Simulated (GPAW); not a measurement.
# Collinear magnetic orders of 1 ML Cr on Au(111), fcc site, 3 substrate layers with GPAW, part 2 of 2

Wanted: the moments of 1 ML Cr on Au(111), fcc site, 3 substrate layers and the energy of each order that was tried.

GPAW 26.7.0; PBE; plane waves with GPAW's PAW setups, scalar-relativistic.

So far. Step 2 (Order 1, typed as ferro +): After 25 cycles the largest moment stands at 3.22 μB.

**3. Start 2: antiferro q=(0,1/2,0) +-**

Reversing part of the moments tests the sign of the couplings between them.

The cell is doubled to 8 atoms to hold this order. Its mesh is chosen so that both cells sample the same points.

The input, order2.py:

```python
import json
import numpy as np
from ase import Atoms
from ase.parallel import paropen, parprint
from gpaw import GPAW

atoms = Atoms(['Au', 'Au', 'Au', 'Au', 'Au', 'Au', 'Cr', 'Cr'],
    cell=[[2.877925, 0.0, 0.0],
         [-2.877924, 4.984712, 0.0],
         [0.0, 0.0, 20.851825]],
    scaled_positions=[[0.0, 0.0, 0.335702],
         [0.0, 0.5, 0.335702],
         [0.666667, 0.1666665, 0.448393],
         [0.666667, 0.6666665, 0.448393],
         [0.333333, 0.3333335, 0.561084],
         [0.333333, 0.8333335, 0.561084],
         [0.0, 0.0, 0.664298],
         [0.0, 0.5, 0.664298]],
    pbc=True,
    magmoms=[0.0, 0.0, 0.0, 0.0, 0.0, 0.0, 2.5, -2.5])
atoms.calc = GPAW(mode={'name': 'pw', 'ecut': 500},
    xc='PBE',
    kpts={'size': (14, 7, 1), 'gamma': True},
    occupations={'name': 'fermi-dirac', 'width': 0.05},
    convergence={'density': 1e-05, 'energy': 1e-05},
    maxiter=250,
    symmetry={'tolerance': 1e-4},
    txt='order2.txt')
e = atoms.get_potential_energy(force_consistent=True)
res = {'free_energy': e, 'energy_sigma0': atoms.get_potential_energy(), 'fermi_energy': atoms.calc.get_fermi_level()}
res['moments'] = atoms.get_magnetic_moments().tolist()
res['total'] = atoms.get_magnetic_moment()
parprint('site moments (muB):', np.round(res['moments'], 3))
parprint(f"total moment: {res['total']:.3f} muB")
parprint(f'free energy: {e:.6f} eV')
atoms.calc.write('order2.gpw')
with paropen('results.json', 'w') as f:
    json.dump(res, f)
```

Run with:

```
$ OMP_NUM_THREADS=1 mpirun -n 4 gpaw python order2.py > order2.log
```

Numbers of over 12 decimals in the logs are rounded to 6 here.

Output:

```text
site moments (muB): [-0.     0.     0.01  -0.01  -0.027  0.027  3.388 -3.388]
total moment: 0.000 muB
free energy: -34.321905 eV

--- order2.txt ---
Input parameters:
  mode=PW(ecut=500),
  convergence={'density': 1e-05, 'energy': 1e-05},
  kpts=MonkhorstPack(size=(14, 7, 1), gamma=True),
  maxiter=250,
  occupations=Occupations(name='fermi-dirac', width=0.05),
  symmetry=Symmetry(tolerance=0.0001),
  xc=XC(name='PBE')

Diagonalizing LCAO Hamiltonian
Converting LCAO to pw mode

         Cr
          ACr

            Au

             Au
               Au

         Au
           Au

Atoms  # Å, Bohr magnetons
|   | symbol |         x |        y |         z |    initial magnetic moments |
|---|--------|-----------|----------|-----------|-----------------------------|
| 0 |     Au |  0.000000 | 0.000000 |  6.999999 | ( 0.0000,  0.0000,  0.0000) |
| 1 |     Au | -1.438962 | 2.492356 |  6.999999 | ( 0.0000,  0.0000,  0.0000) |
| 2 |     Au |  1.438964 | 0.830785 |  9.349812 | ( 0.0000,  0.0000,  0.0000) |
| 3 |     Au |  0.000002 | 3.323141 |  9.349812 | ( 0.0000,  0.0000,  0.0000) |
| 4 |     Au | -0.000001 | 1.661571 | 11.699625 | ( 0.0000,  0.0000,  0.0000) |
| 5 |     Au | -1.438963 | 4.153927 | 11.699625 | ( 0.0000,  0.0000,  0.0000) |
| 6 |     Cr |  0.000000 | 0.000000 | 13.851826 | ( 0.0000,  0.0000,  2.5000) |
| 7 |     Cr | -1.438962 | 2.492356 | 13.851826 | ( 0.0000,  0.0000, -2.5000) |

Unit cell  # Å
| periodic |         x |        y |         z |   lengths |     angles |
|----------|-----------|----------|-----------|-----------|------------|
|      yes |  2.877925 | 0.000000 |  0.000000 |  2.877925 |  90.000000 |
|      yes | -2.877924 | 4.984712 |  0.000000 |  5.755849 |  90.000000 |
|      yes |  0.000000 | 0.000000 | 20.851825 | 20.851825 | 119.999993 |

Number of symmetries: 1

BZ-sampling:
  Number of BZ points: 98
  Number of IBZ points: 50

  Monkhorst-Pack size: [14, 7, 1]
  Monkhorst-Pack shift: [0.035714, 0.0, 0.0]

Plane wave coefficients: 7648
Cutoff: 500.0 eV

Spin-components: 2 (collinear spins)
Bands:           51
Projectors:      48
Spin-degeneracy: 1
Datatype:        complex128

Parallelization:
  kpt:    4
  domain: 1
  band:   1

Density:
  Valence electrons: 78.0
  Components: 2
  Grid points: [ 15  30 108]
  Charge: 0.0  # |e|

Potential:
  Grid points: [ 15  30 108]

[... setups left out ...]
Reference energy: -3156754.381555  # eV

eigensolver:
  PPCG
  Converge bands: occupied
  niter=2

density mixing:
  MSR1-Mixer
  Pratt-step length: 0.05
  Maximum mixing coefficient: 0.75
  Old densities: 10
  SVD Regularization: 0.005
  Good broyden scale: 1.0
  Trust region scale: 1.0
  Backstep threshold: 4.0
  History deletion threshold: 6.0
  Fourier metric: weight=20.0, sigma=0.015

occupation numbers:
  Fermi-Dirac:
    width: 0.0500  # eV

poisson solver:
  ecut: 4000.0  # eV

xc functional:
  name: PBE with 2 nearest neighbor stencil

convergence criteria:
- Maximum integral of absolute [dens]ity change: 1e-05 electrons / valence electron
- Maximum [total energy] change in last 3 cyles: 1e-05 eV / valence electron
- Maximum integral of absolute [eigenst]ate change: 4e-08 eV^2 / valence electron
maximum number of iterations: 250

SCF iterations
|iter     |      energy | eigst |  dens |  magmom |
|---------|-------------|-------|-------|---------|
|iter:   1|       0s |  -77.525963 | +0.13 |       |  +0.0000|
|iter:   2|      17s | -164.598078 | +1.31 | -0.42 |  -0.0000|
|iter:   3|      35s |  -50.420510 | +0.15 | -0.42 |  -0.0000|
|iter:   4|      52s |  -79.527300 | +0.64 | -0.71 |  +0.0000|
|iter:   5|      69s |  -35.337808 | -0.51 | -0.45 |  +0.0000|
|iter:   6|      87s |  -33.985527 | -1.36 | -1.00 |  +0.0000|
|iter:   7|     104s |  -34.031049 | -2.02 | -1.16 |  -0.0000|
|iter:   8|     122s |  -33.519625 | -2.02 | -1.19 |  +0.0000|
|iter:   9|     139s |  -33.626299 | -2.01 | -1.32 |  -0.0000|
|iter:  10|     157s |  -33.589133 | -2.12 | -1.35 |  +0.0000|
|iter:  11|     174s |  -33.747093 | -2.60 | -1.39 |  -0.0000|
|iter:  12|     192s |  -34.329044 | -1.70 | -1.50 |  +0.0000|
|iter:  13|     209s |  -34.298760 | -1.96 | -1.79 |  -0.0000|
|iter:  14|     227s |  -34.331714 | -2.21 | -1.85 |  +0.0000|
|iter:  15|     244s |  -34.309907 | -2.75 | -2.12 |  -0.0000|
|iter:  16|     262s |  -34.312920 | -3.42 | -2.48 |  +0.0000|
|iter:  17|     279s |  -34.308752 | -3.63 | -2.61 |  -0.0000|
|iter:  18|     297s |  -34.309021 | -4.48 | -2.98 |  +0.0002|
|iter:  19|     314s |  -34.309134c| -4.99 | -3.36 |  -0.0006|
|iter:  20|     332s |  -34.309048c| -5.27 | -3.25 |  +0.0000|
|iter:  21|     349s |  -34.309060c| -5.72 | -3.73 |  -0.0000|
|iter:  22|     367s |  -34.309088c| -5.92 | -3.81 |  +0.0000|
|iter:  23|     384s |  -34.309074c| -6.35 | -4.09 |  +0.0000|
|iter:  24|     402s |  -34.309075c| -6.77 | -4.43 |  +0.0000|
|iter:  25|     419s |  -34.309074c| -7.04 | -4.69 |  -0.0000|
|iter:  26|     436s |  -34.309075c| -7.23 | -4.91 |  +0.0000|
|iter:  27|     450s |  -34.309075c| -7.44c| -5.07c|  +0.0000|

Converged in 27 steps
Energy contributions relative to reference atoms: (reference = -3156754.381555)

Energy contributions:
  Kinetic:         -41.044010
  Coulomb:          27.833019
  Zero:              1.065832
  External:          0.000000
  Xc:              -22.151085
  Entropy:          -0.025661
  Spinorbit:         0.000000
  ----------------------------
  Free energy:     -34.321905
  Extrapolated:    -34.309075

dipole moment: (-16.753037, -28.985499, 0.088371)  # |e|*Ang

Total magnetic moment: (0.000000, 0.000000, 0.000000)

Local magnetic moments
|        x |        y |         z |
|----------|----------|-----------|
| 0.000000 | 0.000000 | -0.000186 |  # Au   0
| 0.000000 | 0.000000 |  0.000186 |  # Au   1
| 0.000000 | 0.000000 |  0.009816 |  # Au   2
| 0.000000 | 0.000000 | -0.009816 |  # Au   3
| 0.000000 | 0.000000 | -0.026703 |  # Au   4
| 0.000000 | 0.000000 |  0.026703 |  # Au   5
| 0.000000 | 0.000000 |  3.388047 |  # Cr   6
| 0.000000 | 0.000000 | -3.388046 |  # Cr   7

Fermi level: 1.614
Eigenvalues  # (at kpt = [0.000, 0.000, 0.000])
| band index |      eig [eV] | occ [0-1] |      eig [eV] | occ [0-1] |
|------------|---------------|-----------|---------------|-----------|
|          0 |        -7.851 |     1.000 |        -7.851 |     1.000 |
|        ... |               |           |               |           |
|         32 |        -0.272 |     1.000 |        -0.272 |     1.000 |
|         33 |         0.001 |     1.000 |         0.001 |     1.000 |
|         34 |         0.081 |     1.000 |         0.081 |     1.000 |
|         35 |         0.383 |     1.000 |         0.383 |     1.000 |
|         36 |         0.700 |     1.000 |         0.700 |     1.000 |
|         37 |         1.012 |     1.000 |         1.012 |     1.000 |
|         38 |         1.352 |     0.995 |         1.352 |     0.995 |
|         39 |         1.418 |     0.981 |         1.418 |     0.981 |
|         40 |         1.742 |     0.071 |         1.742 |     0.071 |
|         41 |         2.326 |     0.000 |         2.326 |     0.000 |
|         42 |         2.641 |     0.000 |         2.641 |     0.000 |
|         43 |         2.946 |     0.000 |         2.946 |     0.000 |
|         44 |         2.999 |     0.000 |         2.999 |     0.000 |
|         45 |         3.848 |     0.000 |         3.848 |     0.000 |
|         46 |         4.398 |     0.000 |         4.398 |     0.000 |
|         47 |         4.644 |     0.000 |         4.644 |     0.000 |
|        ... |               |           |               |           |
|         50 |         6.119 |     0.000 |         6.116 |     0.000 |

No gap
No difference between direct/indirect transitions
```

It took 7.9 min on 4 MPI ranks of Arm Neoverse V1, shared host; peak memory 1.9 GiB.

Spin moment in the augmentation sphere by atom:

```tsv
atom	spin moment in the augmentation sphere (μB)
Au1	0.00
Au2	0.00
Au3	0.01
Au4	-0.01
Au5	-0.03
Au6	0.03
Cr7	3.39
Cr8	-3.39
```

This step gave:

* magnetization: 0 μB
* final state: antiferromagnetic

It lies 432 meV a seeded atom under the first start, and its largest moment is 3.39 μB against 3.22 μB.

**4. Start 3: no spin polarisation**

This run holds no moments, which gives a state to set the others against.

The input, nospin.py:

```python
import json
import numpy as np
from ase import Atoms
from ase.parallel import paropen, parprint
from gpaw import GPAW

atoms = Atoms(['Au', 'Au', 'Au', 'Cr'],
    cell=[[2.877925, 0.0, 0.0],
         [-1.438962, 2.492356, 0.0],
         [0.0, 0.0, 20.851825]],
    scaled_positions=[[0.0, 0.0, 0.335702],
         [0.666667, 0.333333, 0.448393],
         [0.333333, 0.666667, 0.561084],
         [0.0, 0.0, 0.664298]],
    pbc=True)
atoms.calc = GPAW(mode={'name': 'pw', 'ecut': 500},
    xc='PBE',
    kpts={'size': (14, 14, 1), 'gamma': True},
    occupations={'name': 'fermi-dirac', 'width': 0.05},
    convergence={'density': 1e-05, 'energy': 1e-05},
    maxiter=250,
    symmetry={'tolerance': 1e-4},
    txt='nospin.txt')
e = atoms.get_potential_energy(force_consistent=True)
res = {'free_energy': e, 'energy_sigma0': atoms.get_potential_energy(), 'fermi_energy': atoms.calc.get_fermi_level()}
parprint(f'free energy: {e:.6f} eV')
atoms.calc.write('nospin.gpw')
with paropen('results.json', 'w') as f:
    json.dump(res, f)
```

Run with:

```
$ OMP_NUM_THREADS=1 mpirun -n 4 gpaw python nospin.py > nospin.log
```

Output:

```text
free energy: -16.105198 eV

--- nospin.txt ---
Input parameters:
  mode=PW(ecut=500),
  convergence={'density': 1e-05, 'energy': 1e-05},
  kpts=MonkhorstPack(size=(14, 14, 1), gamma=True),
  maxiter=250,
  occupations=Occupations(name='fermi-dirac', width=0.05),
  symmetry=Symmetry(tolerance=0.0001),
  xc=XC(name='PBE')

Diagonalizing LCAO Hamiltonian
Converting LCAO to pw mode

       Cr

        Au

           Au

[...]
|          0 |        -7.961 |     2.000 |
|        ... |               |           |
|         14 |        -1.447 |     2.000 |
|         15 |        -1.447 |     2.000 |
|         16 |        -0.702 |     2.000 |
|         17 |        -0.702 |     2.000 |
[...]
|         24 |         2.244 |     0.000 |
|         25 |         6.121 |     0.000 |
|         26 |         6.191 |     0.000 |
|         27 |         7.806 |     0.000 |

No gap
No difference between direct/indirect transitions

[key lines of the parts left out:]
Free energy:     -16.105198
Converged in 19 steps
dipole moment: (-8.448579, -14.593769, 0.011336)  # |e|*Ang
Fermi level: 1.446
```

The job ended after 22 s (4 MPI ranks; peak memory 0.81 GiB; 87 s of CPU time).

This step gave:

```yaml
final_state: non-magnetic (no spin polarisation)
```

It lies 624 meV a seeded atom over the first start.

**5. Ranking**

These are free energies at a smearing of 0.05 eV, so its entropy term is in the differences. They are divided by the number of seeded atoms, so that cells of unlike size compare. Wavevectors q in the names are fractions of the reciprocal vectors of the first run's cell.

Orders:

```tsv
start	final state	typed order kept	energy over the lowest (meV a seeded atom)	largest site moment (μB)	net moment (μB a primitive cell)	mesh matched	CPU time (s)
ferro +	ferromagnetic	yes	432	3.222	3.923	yes	219.2
antiferro q=(0,1/2,0) +-	antiferromagnetic	yes	0	3.388	0	yes	1903
no spin polarisation	non-magnetic	-	1056	0	0	yes	86.73
```

**6. Results**

- lowest state found: antiferromagnetic (typed antiferro q=(0,1/2,0) +-)
- largest site moment: 3.39 μB
- next state: ferromagnetic, 432 meV a seeded atom higher
- energy gained by spin polarisation: 1056 meV a seeded atom

The lowest state found is antiferromagnetic, reached from the start antiferro q=(0,1/2,0) +-, with moments up to 3.39 μB. The next state costs 432 meV a seeded atom. This is the lowest of 3 finished starts, no proof of the ground state.

[Logs and program files are shortened in this print: banners, set-up blocks, solver, clock and traceback lines can be left out without a mark of their own.]

[Logs are printed without paths, hosts, clocks, repeated set-up lines and the standing remarks that a program may print on its own settings, such as how far it seeks lower states.]

[Hosts, paths, dates, database ids (printed as entryN), source tags and the programs' standing remarks are cut or masked in the printed files.]

[Where a cell is said to come from a database of computed structures, the database is the Materials Project.]
